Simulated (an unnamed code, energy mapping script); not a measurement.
# Spin model of GdTe in the rock-salt structure from collinear orders

Aim: the exchange couplings of GdTe in the rock-salt structure from the energies of a few collinear orders, and the ordering temperature that they give.

Method: RPBE with U = 6 eV on Gd f, ortho-atomic projectors; plane waves, U on orthogonalised atomic orbitals unless named otherwise, collinear spin, no spin–orbit coupling, in the unnamed code.

## Step 1: The starting structure

Symmetry: Fm-3m, No. 225, cubic system. The conventional cell has a = 6.236 Å, b = 6.236 Å, c = 6.236 Å, α = 90.00°, β = 90.00°, γ = 90.00°. Gd has 6 Te at 3.12 Å nearest. Nearest to Te lie 6 Gd at 3.12 Å. rocksalt prototype, lattice guessed from radii. Farther neighbours and most contacts between anions are not listed.

This cell was built for the study (rocksalt prototype, lattice guessed from radii), not taken from an experiment; the compound need not form in this structure.

The cell was relaxed beforehand in the unnamed code under PBE with U = 6 eV on Gd f, ortho-atomic projectors, from parallel moments.

A Hubbard U penalises fractional filling of the shell. It raises the cost of virtual hops to the neighbours, so couplings that rest on such hops usually weaken.

## Step 2: Seed run in the crystal's own cell

A corrected shell can settle in several orbital fillings. One parallel run, with an occupation width a fifth wider than the orders use, therefore is to supply the occupation matrices. All orders start from them.

Contents of input.yaml:

```yaml
crystal:
  lattice:
    - [0.0, 3.117913849, 3.117913849]
    - [3.117913849, 0.0, 3.117913849]
    - [3.117913849, 3.117913849, 0.0]
  atoms:
    - { symbol: Gd, position: [0.0, 0.0, 0.0], spin: 7.0 }
    - { symbol: Te, position: [0.5, 0.5, 0.5] }
magnetization:
  spin_polarized: true
kpoints:
  mp_grid: { grid: [10, 10, 10] }
hamiltonian:
  xc: rpbe
  hubbard:
    sites: [{ species: Gd, l: f, u_eff: 6.0 }]
    projectors: ortho-atomic
scf:
  occupations: { method: fermi_dirac, width: 0.06 }
output:
  eigenvalues: true
```

Started as:

```console
dft run input.yaml --threads 4 --pin off --max-ram 8192MiB --backend cpu --events-out ev --progress --plain --runs-dir out
```

Numbers of over 12 decimals in the logs are rounded to 6 here.

Log:

```text
Engine: dft, aarch64-unknown-linux-gnu
Pseudopotentials: kind: paw
Pseudopotential: Gd, paw, valence charge 18, recommended cutoff 420 eV (normal), Gd.paw
Pseudopotential: Te, paw, valence charge 16, recommended cutoff 420 eV (normal), Te.paw
Functional definition: RPBE
  parameter kappa = 0.804
  parameter beta = 0.066725
  exchange = rpbe_x(kappa = kappa, mu = beta*pi^2/3)
  correlation = pbe_c(beta = beta)
Crystal: 2 atoms, lattice volume = 60.621 Å³
Basis set: ecut = 420 eV, 1243 PW (Γ)
Bands: 25, of which v1, the nominal top of the filled ones, is band 17 counted from 1 (16 counted from 0)
Symmetry: 48 space group operations
Space group: Fm-3m (ITA 225), of the structure as read, at distance tolerance 3.9e-5 Å
Magnetic group: BNS 225.116 (UNI 1618), of the structure as read, at distance tolerance 3.9e-5 Å
k-points: 47 of 1000
Non-local potential: Gd, projectors of the file, l = 0: 3, l = 1: 2, l = 2: 2, l = 3: 3
Non-local potential: Te, projectors of the file, l = 0: 2, l = 1: 2, l = 2: 2, l = 3: 2
PAW form: soft (Blöchl's): semilocal exchange-correlation on the pseudo side does not see the compensation charge
PAW frozen core: Gd, regenerated for the run's functional, and the local potential with it (the file was generated under x = pbe(κ = 0.804, μ = 0.219515), c = pbe(β = 0.066725))
PAW frozen core: Te, regenerated for the run's functional, and the local potential with it (the file was generated under x = pbe(κ = 0.804, μ = 0.219515), c = pbe(β = 0.066725))
PAW one-centre angular grid: Gd, 590 points (default); XC on 64 Gauss nodes
PAW one-centre angular grid: Te, 590 points (default); XC on 64 Gauss nodes
Initial density: superposition of atomic densities (chi_scale 0.1, normalization cell, long waves kept (reshape's long-wave potential 0.00 eV rms))
Starting moments: Σ|m| = 7 μB on 1 of 2 sites
Initial wavefunctions: pseudopotential atomic-orbital guess
Functional: x = rpbe, c = pbe(β = 0.066725)
SCF iter   1: F=—  HF=-16334.520527 eV  |F-HF|=—  |Δ(HF+E_count)|=         —  Δρ=3.06e-2 (↑3.06e-2 ↓2.10e-2)  dr2=1.94e0  dr2_m=1.56e-1  M=6.993 μB ∫|m|=7.104 μB  β_m=0.30  ethr=3.10e-3  ⟨swp⟩=6.3  Hψ=22914  notcnv=0  defer=1
Mixer restart at iter 1: flushing history
automatic band count: the SCF goes on with 29 bands, as 25 were too few: the levels above may hold too much charge
preconditioner: auto → Kerker (q_TF=auto, 2.478 Å⁻¹)  [metal: Δε(μ)=0.059 eV  Ē_g=10.579 eV  σ=0.060 eV  W_gap=0.24  n_scr=14 (ndim 8)  ℏωp=19.1 eV  f_vac=0.000  D(μ)=3.63/eV (n_scr^D=26)]
spin=Collinear: Kerker preconditioning applied to the charge; magnetization (m = ρ↑ − ρ↓) channel mixes plain (no charge-response kernel on spin).
[...]
SCF iter   6: F=—  HF=-16334.425927 eV  |F-HF|=—  |Δ(HF+E_count)|=   2.38e-3  Δρ=2.75e-4 (↑2.60e-4 ↓2.75e-4)  dr2=1.24e-4  dr2_m=9.15e-6  M=7.308 μB ∫|m|=7.401 μB  β_m=0.88  ethr=3.41e-6  ⟨swp⟩=2.1  Hψ=5116  notcnv=0  defer=206
SCF iter   7: F=—  HF=-16334.426226 eV  |F-HF|=—  |Δ(HF+E_count)|=   3.00e-4  Δρ=7.69e-5 (↑5.74e-5 ↓7.69e-5)  dr2=5.44e-6  dr2_m=7.44e-7  M=7.310 μB ∫|m|=7.405 μB  β_m=0.94  ethr=3.64e-7  ⟨swp⟩=2.0  Hψ=4326  notcnv=0  defer=206
SCF iter   8: F=—  HF=-16334.426233 eV  |F-HF|=—  |Δ(HF+E_count)|=   6.52e-6  Δρ=2.86e-5 (↑2.19e-5 ↓2.86e-5)  dr2=5.87e-7  dr2_m=2.30e-7  M=7.311 μB ∫|m|=7.406 μB  β_m=0.97  ethr=1.60e-8  ⟨swp⟩=2.0  Hψ=3876  notcnv=0  defer=206
SCF iter   9: F=—  HF=-16334.426235 eV  |F-HF|=—  |Δ(HF+E_count)|=   2.02e-6  Δρ=7.07e-6 (↑7.07e-6 ↓6.43e-6)  dr2=1.57e-8  dr2_m=2.01e-8  M=7.312 μB ∫|m|=7.407 μB  β_m=0.98  ethr=1.73e-9  ⟨swp⟩=2.0  Hψ=4316  notcnv=0  defer=206
SCF iter  10: F=-16334.426235 eV  HF=-16334.426235 eV  |F-HF|=5.37e-9  |Δ(HF+E_count)|=   1.44e-7  Δρ=2.03e-6 (↑1.60e-6 ↓2.03e-6)  dr2=8.78e-10  dr2_m=1.51e-9  M=7.312 μB ∫|m|=7.408 μB  ethr=4.63e-11  ⟨swp⟩=7.3  Hψ=11029  notcnv=0
SCF 1 converged in 10 iterations: F = -16334.426235 eV  dr2 = 8.78e-10
[...]
SCF converged after 10 iterations
Magnetization: 7.3121 μB (20.6560 up, 13.3440 down)
Absolute magnetization: 7.4085 μB (∫|ρ↑−ρ↓|, with the PAW one-centre terms)
Spin contamination: 0.0121 ħ² per cell (⟨S²⟩ above its minimum at these occupations)
Per-site moments (μB) at R_I (Å): [(7.160329, 1.286139), (-0.045902, 1.286139)]
Free energy (F): -16334.426235 eV
Harris-Foulkes:  -16334.426235 eV  (|F-HF|=5.37e-9)
Internal energy: -16334.410659 eV  (E = F + TS)
E sigma→0 (E₀):  -16334.418447 eV
Entropy (-TS):   -0.015576 eV (-7.788 meV/atom)
Fermi energy:    13.126928 eV
--- Per-component energies (eV) ---
  E_band       = -277.554380
  E_kinetic    = 586.766753
  E_local      = -3241.920140  (includes V_loc(G=0)·N_el)
  E_nonlocal   = -27.397560
  E_hartree    = 1632.996648
  E_xc         = -360.293683
  E_vxc        = -359.822467  (∫ρ·V_xc dr)
  E_hubbard    = 0.103102  (on-site DFT+U / exact-exchange correction)
  E_vhub       = -20.857267  (the Hubbard potential's part of the band-sum identity)
  E_paw        = -11129.463600  (= ΣΔE_a)
  E_vpaw       = -480.318316  (= ΣTr[D̂ρ^β])
  E_aug_tail   = -0.000195  (compensation charges beyond the density's cutoff)
  E_ewald      = -3795.028142
  E_core_change = -0.173842  (= ΣΔE_core)
  E_smearing   = -0.015576  (= −TS)
  E_closure    = 0.000000  (closes the sum)
  Σ components = -16334.426235   (vs F -16334.426235, Δ=0.00e0)
--- Band table (eV; the first three rows and the last of 94) ---
  k-point 0 ↑: bands = [... 13 lower, 3.5848, 3.6130, 3.6130, 3.6130, 10.9950, 10.9950, 10.9950, 12.5674, ... 8 higher]
  k-point 1 ↑: bands = [... 13 lower, 3.5866, 3.6104, 3.6104, 3.6131, 10.2521, 10.5879, 10.5879, 12.7328, ... 8 higher]
  k-point 2 ↑: bands = [... 13 lower, 3.5916, 3.6039, 3.6039, 3.6135, 9.0448, 9.9238, 9.9238, 12.9744, ... 8 higher]
  k-point 46 ↓: bands = [... 13 lower, 13.4752, 14.5878, 14.9048, 14.9114, 14.9139, 14.9168, 15.0033, 15.1083, ... 8 higher]
Occupation matrices written to <dir>
```

Wall time 3.8 s (4 threads of Arm Neoverse V2, shared host); peak memory 0.51 GiB; 14 s of CPU time.

This step gave:

```
final state                       : ferromagnetic
electrons in the corrected shells : 7.021 e
largest moment                    : 7.16 μB
```

## Step 3: Run 1 (parallel; cell A, 4 atoms)

The parallel order is the zero of energy for this cell and mesh.

Contents of input.yaml:

```yaml
crystal:
  lattice:
    - [0.0, -3.117913849, -3.117913849]
    - [0.0, 3.117913849, -3.117913849]
    - [6.235827698, 0.0, 0.0]
  atoms:
    - { symbol: Gd, position: [0.5, 0.5, 0.5], spin: 7.0 }
    - { symbol: Gd, position: [0.0, 0.0, 0.0], spin: 7.0 }
    - { symbol: Te, position: [0.5, 0.5, 0.0] }
    - { symbol: Te, position: [0.0, 0.0, 0.5] }
magnetization:
  spin_polarized: true
kpoints:
  mp_grid: { grid: [8, 8, 6] }
hamiltonian:
  xc: rpbe
  hubbard:
    sites:
      - { species: Gd, l: f, u_eff: 6.0 }
      - { site: 0, l: f, u_eff: 6.0, starting_ns: [{ spin: up, occupation_matrix: gd1_major }, { spin: down, occupation_matrix: gd1_minor }] }
      - { site: 1, l: f, u_eff: 6.0, starting_ns: [{ spin: up, occupation_matrix: gd1_major }, { spin: down, occupation_matrix: gd1_minor }] }
    projectors: ortho-atomic
    occupation_matrices:
      gd1_major:
        matrix:
          - [0.999, 0.0, 0.0, 0.0, 0.0, 0.0, 0.0]
          - [0.0, 0.999, 0.0, 0.0, 0.0, 0.0, 0.0]
          - [0.0, 0.0, 0.999, 0.0, 0.0, 0.0, 0.0]
          - [0.0, 0.0, 0.0, 0.999, 0.0, 0.0, 0.0]
          - [0.0, 0.0, 0.0, 0.0, 0.999, 0.0, 0.0]
          - [0.0, 0.0, 0.0, 0.0, 0.0, 0.999, 0.0]
          - [0.0, 0.0, 0.0, 0.0, 0.0, 0.0, 0.999]
      gd1_minor:
        matrix:
          - [0.006, 0.0, 0.0, 0.0, 0.0, 0.0, 0.0]
          - [0.0, 0.004, 0.0, 0.0, 0.0, -0.002, 0.0]
          - [0.0, 0.0, 0.004, 0.0, 0.0, 0.0, 0.002]
          - [0.0, 0.0, 0.0, 0.003, 0.0, 0.0, 0.0]
          - [0.0, 0.0, 0.0, 0.0, 0.001, 0.0, 0.0]
          - [0.0, -0.002, 0.0, 0.0, 0.0, 0.005, 0.0]
          - [0.0, 0.0, 0.002, 0.0, 0.0, 0.0, 0.005]
scf:
  occupations: { method: fermi_dirac, width: 0.05 }
output:
  eigenvalues: true
```

Log:

```text
Warning: crystal.symmetry: narrowed to the stabiliser of the occupation matrices — unitary ops 32 → 16; lowered by the specified shells (site 0, l: f), (site 1, l: f); largest admitted image defect 4.4e-16, smallest excluded 5.6e-4 — at a rounding scale rather than a splitting's, so precision (not physics) most likely lowered the group: (i) a fixed point transcribed at too few decimals — re-emit the block at full precision (to 7 decimals or more, rounded to nearest) from a symmetrised source (a converged report's `n_mat` / `n_mat_spinor`) (of a frozen-density pass: in the run whose state it reads); [rest of the remark cut]
[...]
Crystal: 4 atoms, lattice volume = 121.242 Å³
Basis set: ecut = 420 eV, 2405 PW (Γ)
Bands: 50, of which v1, the nominal top of the filled ones, is band 34 counted from 1 (33 counted from 0)
Symmetry: 16 space group operations
k-points: 84 of 384
[...]
Starting moments: Σ|m| = 14 μB on 2 of 4 sites
[...]
SCF iter   1: F=—  HF=-32669.444083 eV  |F-HF|=—  |Δ(HF+E_count)|=         —  Δρ=3.98e-2 (↑3.29e-2 ↓3.98e-2)  dr2=2.65e0  dr2_m=1.03e0  M=14.542 μB ∫|m|=14.671 μB  β_m=1.00  ethr=3.10e-3  ⟨swp⟩=6.4  Hψ=31219  notcnv=0  defer=2
[...]
SCF iter   5: F=—  HF=-32668.837160 eV  |F-HF|=—  |Δ(HF+E_count)|=   1.11e-2  Δρ=7.93e-4 (↑7.93e-4 ↓7.67e-4)  dr2=2.20e-3  dr2_m=2.74e-5  M=14.716 μB ∫|m|=14.894 μB  β_m=0.30  ethr=8.89e-6  ⟨swp⟩=2.8  Hψ=15473  notcnv=0  defer=387
[...]
spin-set hold released at iteration 5 (site moments contracting): the magnetisation degrees of freedom join the quasi-Newton model from the next iteration; the mixer history was flushed
SCF iter   6: F=—  HF=-32668.845225 eV  |F-HF|=—  |Δ(HF+E_count)|=   8.06e-3  Δρ=5.47e-4 (↑5.47e-4 ↓5.16e-4)  dr2=1.12e-3  dr2_m=2.87e-5  M=14.718 μB ∫|m|=14.896 μB  β_m=0.65  ethr=3.24e-6  ⟨swp⟩=2.5  Hψ=13523  notcnv=0  defer=387
[...]
SCF iter  12: F=-32668.854405 eV  HF=-32668.854405 eV  |F-HF|=8.40e-10  |Δ(HF+E_count)|=   4.12e-8  Δρ=5.53e-7 (↑4.70e-7 ↓5.53e-7)  dr2=1.36e-9  dr2_m=2.76e-11  M=14.733 μB ∫|m|=14.914 μB  ethr=1.43e-10  ⟨swp⟩=1.1  Hψ=20643  notcnv=0
SCF 1 converged in 12 iterations: F = -32668.854405 eV  dr2 = 1.36e-9
[...]
SCF converged after 12 iterations
an eigenvalue changed by more than its tolerance at an iteration that met the thresholds in force, so the SCF went on 1 time: the last check found none over its tolerance
Magnetization: 14.7332 μB (41.3666 up, 26.6334 down)
Absolute magnetization: 14.9158 μB (∫|ρ↑−ρ↓|, with the PAW one-centre terms)
[...]
Per-site moments (μB) at R_I (Å): [(7.180341, 1.286139), (7.180341, 1.286139), (-0.043130, 1.286139), (-0.043130, 1.286139)]
Free energy (F): -32668.854405 eV
[...]
Internal energy: -32668.835748 eV  (E = F + TS)
E sigma→0 (E₀):  -32668.845076 eV
Entropy (-TS):   -0.018657 eV (-4.664 meV/atom)
Fermi energy:    13.137877 eV
[...]
--- Specified on-site occupations, and those of the state reported ---
  electrons in the specified blocks: 14.0420 specified, 14.0403 found
  site 0 (l=f) ↓: largest change of an orbital's occupation 0.0006; electrons 0.0280 specified, 0.0268 found; spectral distance 0.0009
[...]
site 0 (l=f) ↑: largest change of an orbital's occupation 0.0001; electrons 6.9930 specified, 6.9934 found; spectral distance 0.0002
[...]
--- Band table (eV; the first three rows and the last of 168) ---
  k-point 0 ↑: bands = [... 30 lower, 3.6096, 3.6122, 3.6126, 3.6126, 8.2159, 9.9327, 9.9327, 10.9929, ... 12 higher]
  k-point 1 ↑: bands = [... 30 lower, 3.6078, 3.6103, 3.6111, 3.6111, 8.0881, 9.9407, 9.9407, 10.1231, ... 12 higher]
  k-point 2 ↑: bands = [... 30 lower, 3.6031, 3.6054, 3.6071, 3.6071, 7.9588, 8.9645, 9.9882, 9.9882, ... 12 higher]
  k-point 83 ↓: bands = [... 30 lower, 14.9092, 14.9092, 14.9178, 14.9178, 14.9178, 14.9178, 14.9215, 14.9215, ... 12 higher]
Occupation matrices written to <dir>
```

It took 24 s on 4 threads; peak memory 1.1 GiB; 89 s of CPU time.

Spin moment in the sphere by atom:

```csv
atom,spin moment in the sphere (μB)
Gd1,7.18
Gd2,7.18
Te3,-0.04
Te4,-0.04
```

The run ends ferromagnetic.

## Step 4: Run 2 (compensated +−; cell A, 4 atoms)

This order reverses 8 of the 12 neighbours at 4.41 Å and 0 of the 6 neighbours at 6.24 Å, counted for an average magnetic atom.

Changes to input.yaml since step 3:

```diff
@@ -7,3 +7,3 @@
     - { symbol: Gd, position: [0.5, 0.5, 0.5], spin: 7.0 }
-    - { symbol: Gd, position: [0.0, 0.0, 0.0], spin: 7.0 }
+    - { symbol: Gd, position: [0.0, 0.0, 0.0], spin: -7.0 }
     - { symbol: Te, position: [0.5, 0.5, 0.0] }
@@ -20,3 +20,3 @@
       - { site: 0, l: f, u_eff: 6.0, starting_ns: [{ spin: up, occupation_matrix: gd1_major }, { spin: down, occupation_matrix: gd1_minor }] }
-      - { site: 1, l: f, u_eff: 6.0, starting_ns: [{ spin: up, occupation_matrix: gd1_major }, { spin: down, occupation_matrix: gd1_minor }] }
+      - { site: 1, l: f, u_eff: 6.0, starting_ns: [{ spin: up, occupation_matrix: gd1_minor }, { spin: down, occupation_matrix: gd1_major }] }
     projectors: ortho-atomic
```

Log:

```text
[...]
Crystal: 4 atoms, lattice volume = 121.242 Å³
Basis set: ecut = 420 eV, 2405 PW (Γ)
Bands: 50, of which v1, the nominal top of the filled ones, is band 34 counted from 1 (33 counted from 0)
Symmetry: 8 space group operations
k-points: 84 of 384
[...]
Starting moments: Σ|m| = 14 μB on 2 of 4 sites
[...]
the translation (0.5, 0.5, 0.5) carries every atom to within crystal.symmetry.tolerance of an atom of its element with the starting moment reversed, but both spin channels are solved: the dense FFT box has an odd point count along it
SCF iter   1: F=—  HF=-32669.440991 eV  |F-HF|=—  |Δ(HF+E_count)|=         —  Δρ=3.62e-2 (↑3.62e-2 ↓3.62e-2)  dr2=2.65e0  dr2_m=1.01e0  M=-0.000 μB ∫|m|=14.569 μB  β_m=1.00  ethr=3.10e-3  ⟨swp⟩=6.3  Hψ=31498  notcnv=0  defer=6
[...]
SCF iter  11: F=-32668.841742 eV  HF=-32668.841742 eV  |F-HF|=2.11e-8  |Δ(HF+E_count)|=   7.79e-7  Δρ=3.29e-6 (↑3.29e-6 ↓3.29e-6)  dr2=8.30e-8  dr2_m=6.14e-10  M=-0.000 μB ∫|m|=14.712 μB  ethr=1.47e-10  ⟨swp⟩=9.5  Hψ=33740  notcnv=0
SCF 1 converged in 11 iterations: F = -32668.841742 eV  dr2 = 8.30e-8
[...]
SCF converged after 11 iterations
Magnetization: -0.0000 μB (34.0000 up, 34.0000 down)
Absolute magnetization: 14.7136 μB (∫|ρ↑−ρ↓|, with the PAW one-centre terms)
[...]
Per-site moments (μB) at R_I (Å): [(7.154979, 1.286139), (-7.154984, 1.286139), (0.014938, 1.286139), (-0.014938, 1.286139)]
Free energy (F): -32668.841742 eV
[...]
Internal energy: -32668.816349 eV  (E = F + TS)
E sigma→0 (E₀):  -32668.829046 eV
Entropy (-TS):   -0.025393 eV (-6.348 meV/atom)
Fermi energy:    13.114017 eV
[...]
--- Specified on-site occupations, and those of the state reported ---
  electrons in the specified blocks: 14.0420 specified, 14.0487 found
[...]
--- Band table (eV; the first three rows and the last of 168) ---
  k-point 0 ↑: bands = [... 30 lower, 10.9000, 10.9000, 10.9002, 11.2525, 12.8724, 12.8724, 12.9985, 13.3825, ... 12 higher]
  k-point 1 ↑: bands = [... 30 lower, 10.1218, 10.7132, 10.7132, 11.3210, 12.8449, 13.2168, 13.2168, 13.4181, ... 12 higher]
  k-point 2 ↑: bands = [... 30 lower, 10.0047, 10.3942, 10.3942, 11.5034, 12.5092, 13.5014, 13.9317, 13.9317, ... 12 higher]
  k-point 83 ↓: bands = [... 30 lower, 8.7572, 8.8128, 8.8128, 13.5547, 13.5547, 14.2743, 14.3199, 14.3199, ... 12 higher]
Occupation matrices written to <dir>
```

Wall time 21 s (4 threads); peak memory 1.1 GiB; 82 s of CPU time.

Spin moment in the sphere by atom:

| atom | spin moment in the sphere (μB) |
| --- | --- |
| Gd1 | 7.15 |
| Gd2 | -7.15 |
| Te3 | 0.01 |
| Te4 | -0.01 |

The run ends antiferromagnetic, 8.02 meV a magnetic atom above the parallel order of its cell (energies taken at zero occupation width, not the printed F).

## Step 5: Parallel start in cell B (4 atoms)

A new cell needs its own zero of energy.

This run holds the same structure in another cell (c 6.236 → 7.637 Å, α 90.0 → 73.2°, β 90.0 → 73.2°, γ 90.0 → 60.0°).

Changes to input.yaml since step 4:

```diff
@@ -3,9 +3,9 @@
     - [0.0, -3.117913849, -3.117913849]
-    - [0.0, 3.117913849, -3.117913849]
-    - [6.235827698, 0.0, 0.0]
+    - [-3.117913849, 0.0, -3.117913849]
+    - [3.117913849, 3.117913849, -6.235827698]
   atoms:
     - { symbol: Gd, position: [0.5, 0.5, 0.5], spin: 7.0 }
-    - { symbol: Gd, position: [0.0, 0.0, 0.0], spin: -7.0 }
-    - { symbol: Te, position: [0.5, 0.5, 0.0] }
-    - { symbol: Te, position: [0.0, 0.0, 0.5] }
+    - { symbol: Gd, position: [0.0, 0.0, 0.0], spin: 7.0 }
+    - { symbol: Te, position: [0.75, 0.75, 0.75] }
+    - { symbol: Te, position: [0.25, 0.25, 0.25] }
 magnetization:
@@ -13,3 +13,3 @@
 kpoints:
-  mp_grid: { grid: [8, 8, 6] }
+  mp_grid: { grid: [10, 10, 10] }
 hamiltonian:
@@ -20,3 +20,3 @@
       - { site: 0, l: f, u_eff: 6.0, starting_ns: [{ spin: up, occupation_matrix: gd1_major }, { spin: down, occupation_matrix: gd1_minor }] }
-      - { site: 1, l: f, u_eff: 6.0, starting_ns: [{ spin: up, occupation_matrix: gd1_minor }, { spin: down, occupation_matrix: gd1_major }] }
+      - { site: 1, l: f, u_eff: 6.0, starting_ns: [{ spin: up, occupation_matrix: gd1_major }, { spin: down, occupation_matrix: gd1_minor }] }
     projectors: ortho-atomic
```

Log:

```text
[...]
Crystal: 4 atoms, lattice volume = 121.242 Å³
Basis set: ecut = 420 eV, 2413 PW (Γ)
Bands: 50, of which v1, the nominal top of the filled ones, is band 34 counted from 1 (33 counted from 0)
Symmetry: 8 space group operations
k-points: 282 of 1000
[...]
Starting moments: Σ|m| = 14 μB on 2 of 4 sites
[...]
k-point 1 ↑: bands = [... 30 lower, 3.6120, 3.6129, 3.6143, 3.6630, 6.9645, 8.9317, 8.9317, 10.7646, ... 12 higher]
  k-point 2 ↑: bands = [... 30 lower, 3.6101, 3.6130, 3.6142, 3.6449, 7.1796, 9.0212, 9.0212, 10.2504, ... 12 higher]
  k-point 281 ↓: bands = [... 30 lower, 14.8891, 14.8891, 14.9013, 14.9013, 14.9052, 14.9052, 14.9875, 14.9875, ... 12 higher]
Occupation matrices written to <dir>
[key lines of the parts left out:]
SCF converged after 12 iterations
Magnetization: 14.6584 μB (41.3292 up, 26.6708 down)
Free energy (F): -32668.850971 eV
Fermi energy:    13.138980 eV
```

Wall time 84 s (4 threads); peak memory 2.6 GiB; 5.3 min of CPU time.

The run ends ferromagnetic. For each magnetic atom its energy differs from the parallel run of the first cell by 2.02 meV, an error that one common reference would have brought in.

[end of part 1 of 2]

[Logs and program files are shortened in this print: banners, set-up blocks, solver, clock and traceback lines can be left out without a mark of their own.]

[Logs are printed without paths, hosts, clocks, repeated set-up lines and the standing remarks that a program may print on its own settings, such as how far it seeks lower states.]

[Hosts, paths, dates, database ids (printed as entryN), source tags and the programs' standing remarks are cut or masked in the printed files.]

[Where a cell is said to come from a database of computed structures, the database is the Materials Project.]
